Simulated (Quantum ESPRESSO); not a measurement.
# AlP/GaP(110) interfaces, stepped through the in-plane cubic lattice constant, part 2 of 10

Aim: how the results for AlP/GaP(110) interfaces change with the in-plane cubic lattice constant.

Quantum ESPRESSO 7.5; plane-wave DFT, PBE, GBRV ultrasoft pseudopotentials.

So far. Step 2 (Variable-cell relaxation, 5.43 Å):  The last row is no step: it is a fresh SCF in the final cell with a new plane-wave basis, +0 meV from the row before.

The structure was built from a prototype and need not be the compound's stable phase.

## (3) SCF with pw.x, 5.43 Å

A bulk run at that cell gives the reference energy and levels.

The input, m0.first.bulk.in:

```
&control
  prefix = 'm0.first.bulk'
  outdir = './out'
  pseudo_dir = './pseudo'
  calculation = 'scf'
  tprnfor = .true.
/
&system
  ibrav = 0
  nat = 4
  ntyp = 2
  ecutwfc = 40
  ecutrho = 200
  occupations = 'smearing'
  smearing = 'fd'
  degauss = 0.002
  nbnd = 12
/
&electrons
  conv_thr = 1e-09
  mixing_beta = 0.4
  electron_maxstep = 120
/
ATOMIC_SPECIES
  Al  26.9815  al_pbe_v1.uspp.F.UPF
  P   30.9738  p_pbe_v1.5.uspp.F.UPF
CELL_PARAMETERS angstrom
  5.43000000000000 0.00000000000000 0.00000000000000
  0.00000000000000 3.83958982200000 0.00000000000000
  0.00000000000000 0.00000000000000 3.93548690400000
ATOMIC_POSITIONS crystal
  Al  -0.001894485600 0.000000000000 0.000000000000
  P   0.251894485600 0.500000000000 0.000000000000
  Al  0.498105519700 0.500000000000 0.500000000000
  P   0.751894480300 0.000000000000 0.500000000000
K_POINTS automatic
  6 8 8 0 0 0
```

Command:

```console
OMP_NUM_THREADS=1 mpirun -n 4 pw.x -nk 4 -in m0.first.bulk.in > m0.first.bulk.out
```

The log of the run:

```text
[banner, memory and clock lines left out]
Program PWSCF v.7.5 starts
[citation notice left out]

[...]
Message from routine setup:
[...]
bravais-lattice index     =            0
     lattice parameter (alat)  =      10.2612  a.u.
     unit-cell volume          =     553.7066 (a.u.)^3
     number of atoms/cell      =            4
     number of atomic types    =            2
     number of electrons       =        16.00
     number of Kohn-Sham states=           12
     kinetic-energy cutoff     =      40.0000  Ry
     charge density cutoff     =     200.0000  Ry
     scf convergence threshold =      1.0E-09
     mixing beta               =       0.4000
     number of iterations used =            8  plain     mixing
     Exchange-correlation=  SLA  PW   PBX  PBC
                           (   1   4   3   4   0   0   0)

[...]
PseudoPot. # 1 for Al read from file:
     ./pseudo/al_pbe_v1.uspp.F.UPF
     Pseudo is Ultrasoft + core correction, Zval =  3.0
     Generated by new atomic code, or converted to UPF format
     Using radial grid of  893 points,  3 beta functions with:
                l(1) =   0
                l(2) =   1
                l(3) =   2
     Q(r) pseudized with  8 coefficients,  rinner =    0.900   0.900   0.900
                                                       0.900   0.900

     PseudoPot. # 2 for P  read from file:
     ./pseudo/p_pbe_v1.5.uspp.F.UPF
     Pseudo is Ultrasoft + core correction, Zval =  5.0
     Generated by new atomic code, or converted to UPF format
     Using radial grid of  903 points,  6 beta functions with:
                l(1) =   0
                l(2) =   0
                l(3) =   1
                l(4) =   1
                l(5) =   2
                l(6) =   2
     Q(r) pseudized with  8 coefficients,  rinner =    1.300   1.300   1.300
                                                       1.300   1.300

     atomic species   valence    mass     pseudopotential
     Al                3.00    26.98150     Al( 1.00)
     P                 5.00    30.97380     P ( 1.00)

      4 Sym. Ops. (no inversion) found

[...]
number of k points=   100  Fermi-Dirac smearing, width (Ry)=  0.0020

     Number of k-points >= 100: set verbosity='high' to print them.

     Dense  grid:    26479 G-vectors     FFT dimensions: (  48,  36,  36)

     Smooth grid:    18941 G-vectors     FFT dimensions: (  45,  30,  30)

     Initial potential from superposition of free atoms

     starting charge      15.9947, renormalised to      16.0000
     Starting wfcs are   16 randomized atomic wfcs

     per-process dynamical memory:    33.5 Mb

     Self-consistent Calculation

     iteration #  1     ecut=    40.00 Ry     beta= 0.40
     Davidson diagonalization with overlap
     ethr =  1.00E-02,  avg # of iterations =  3.4

     total energy              =     -44.61767099 Ry
     estimated scf accuracy    <       0.18306253 Ry

     iteration #  2     ecut=    40.00 Ry     beta= 0.40
[...]
total energy              =     -44.63191927 Ry
     estimated scf accuracy    <       0.02710083 Ry

     iteration #  3     ecut=    40.00 Ry     beta= 0.40
[...]
total energy              =     -44.63404992 Ry
     estimated scf accuracy    <       0.00428126 Ry

     iteration #  4     ecut=    40.00 Ry     beta= 0.40
[...]
total energy              =     -44.63432598 Ry
     estimated scf accuracy    <       0.00002504 Ry

     iteration #  5     ecut=    40.00 Ry     beta= 0.40
[...]
total energy              =     -44.63439771 Ry
     estimated scf accuracy    <       0.00000660 Ry

     iteration #  6     ecut=    40.00 Ry     beta= 0.40
[...]
total energy              =     -44.63439870 Ry
     estimated scf accuracy    <       0.00000081 Ry

     iteration #  7     ecut=    40.00 Ry     beta= 0.40
[...]
total energy              =     -44.63439896 Ry
     estimated scf accuracy    <       0.00000027 Ry

     iteration #  8     ecut=    40.00 Ry     beta= 0.40
[...]
total energy              =     -44.63439900 Ry
     estimated scf accuracy    <          8.9E-09 Ry

     iteration #  9     ecut=    40.00 Ry     beta= 0.40
[...]
total energy              =     -44.63439901 Ry
     estimated scf accuracy    <          2.1E-09 Ry

     iteration # 10     ecut=    40.00 Ry     beta= 0.40
[...]
End of self-consistent calculation

     Number of k-points >= 100: set verbosity='high' to print the bands.

     the Fermi energy is     5.7464 ev

!    total energy              =     -44.63439902 Ry
     estimated scf accuracy    <          3.4E-10 Ry
     smearing contrib. (-TS)   =      -0.00000000 Ry
     internal energy E=F+TS    =     -44.63439902 Ry

     The total energy is F=E-TS. E is the sum of the following terms:
     one-electron contribution =       6.90125915 Ry
     hartree contribution      =       3.73152954 Ry
     xc contribution           =     -20.48018142 Ry
     ewald contribution        =     -34.78700628 Ry

     convergence has been achieved in  10 iterations

     Forces acting on atoms (cartesian axes, Ry/au):

     atom    1 type  1   force =     0.00000058    0.00000000    0.00000000
     atom    2 type  2   force =    -0.00000048    0.00000000    0.00000000
     atom    3 type  1   force =     0.00000039    0.00000000    0.00000000
     atom    4 type  2   force =    -0.00000049    0.00000000    0.00000000

     Total force =     0.000001     Total SCF correction =     0.000005
     SCF correction compared to forces is large: reduce conv_thr to get better values

[...]
```

The job ended after 12 s (4 MPI ranks of Arm Neoverse V2, shared host; peak memory 0.34 GiB; 46 s of CPU time).

Numbers from this step:

| Item | Value |
| --- | --- |
| free energy | -607.2819 eV |
| Fermi energy | 5.746 eV |
| valence top, on the run's zero | 5.020 eV |
| conduction bottom, on the run's zero | 6.457 eV |
| gap by band count | 1.437 eV |

## (4) Electrostatic potential, 5.43 Å

plot_num = 11 writes the bare and Hartree potential, from which vacuum levels or, in a crystal, the mean potential are read.

The input, m0.first.bulk.pot.in:

```
&inputpp
  prefix = 'm0.first.bulk'
  outdir = './out'
  filplot = 'm0.first.bulk.pot.dat'
  plot_num = 11
/
```

Command:

```console
OMP_NUM_THREADS=1 mpirun -n 4 pp.x -in m0.first.bulk.pot.in > m0.first.bulk.pot.out
```

The log of the run:

```text
[banner, memory and clock lines left out]
Program POST-PROC v.7.5 starts

          URL

     ./out/m0.first.bulk.save/

     IMPORTANT: XC functional enforced from input :
     Exchange-correlation= PBE
                           (   1   4   3   4   0   0   0)
     Any further DFT definition will be discarded
     Please, verify this is what you really want

     Calling punch_plot, plot_num =  11
     Writing data to file  m0.first.bulk.pot.dat
     Message from routine chdens:
     namelist plot not found or invalid, exiting
```

Elapsed: 0.75 s, on 4 MPI ranks; peak memory 0.09 GiB; 2.7 s of CPU time.

Electrostatic potential energy of an electron; zero at the highest filled level of the SCF mesh. Table of potential energy, planar mean by z:

| z (Å) | potential energy, planar mean (eV) |
| --- | --- |
| 0.00 | -8.82 |
| 0.11 | -8.49 |
| 0.22 | -7.56 |
| 0.44 | -4.52 |
| 0.55 | -2.84 |
| 0.66 | -1.39 |
| 0.77 | -0.331 |
| 0.87 | 0.292 |
| 1.09 | 0.292 |
| 1.20 | -0.331 |
| 1.31 | -1.39 |
| 1.42 | -2.84 |
| 1.53 | -4.52 |
| 1.75 | -7.56 |
| 1.86 | -8.49 |
| 1.97 | -8.82 |
| 2.08 | -8.49 |
| 2.30 | -6.17 |
| 2.41 | -4.52 |
| 2.51 | -2.84 |
| 2.62 | -1.39 |
| 2.73 | -0.331 |
| 2.95 | 0.491 |
| 3.06 | 0.292 |
| 3.17 | -0.331 |
| 3.28 | -1.39 |
| 3.39 | -2.84 |
| 3.61 | -6.17 |
| 3.72 | -7.56 |
| 3.83 | -8.49 |

(Part 2 of 10 ends here.)

[Logs are printed without paths, hosts, clocks, repeated set-up lines and the standing remarks that a program may print on its own settings, such as how far it seeks lower states.]

[Hosts, paths, dates, database ids (printed as entryN), source tags and the programs' standing remarks are cut or masked in the printed files.]

[Maps of the electrostatic potential energy from the unnamed code leave out the sawtooth potential of an applied field or a dipole correction, so their vacuum need not be flat; planar profiles and work functions include it.]
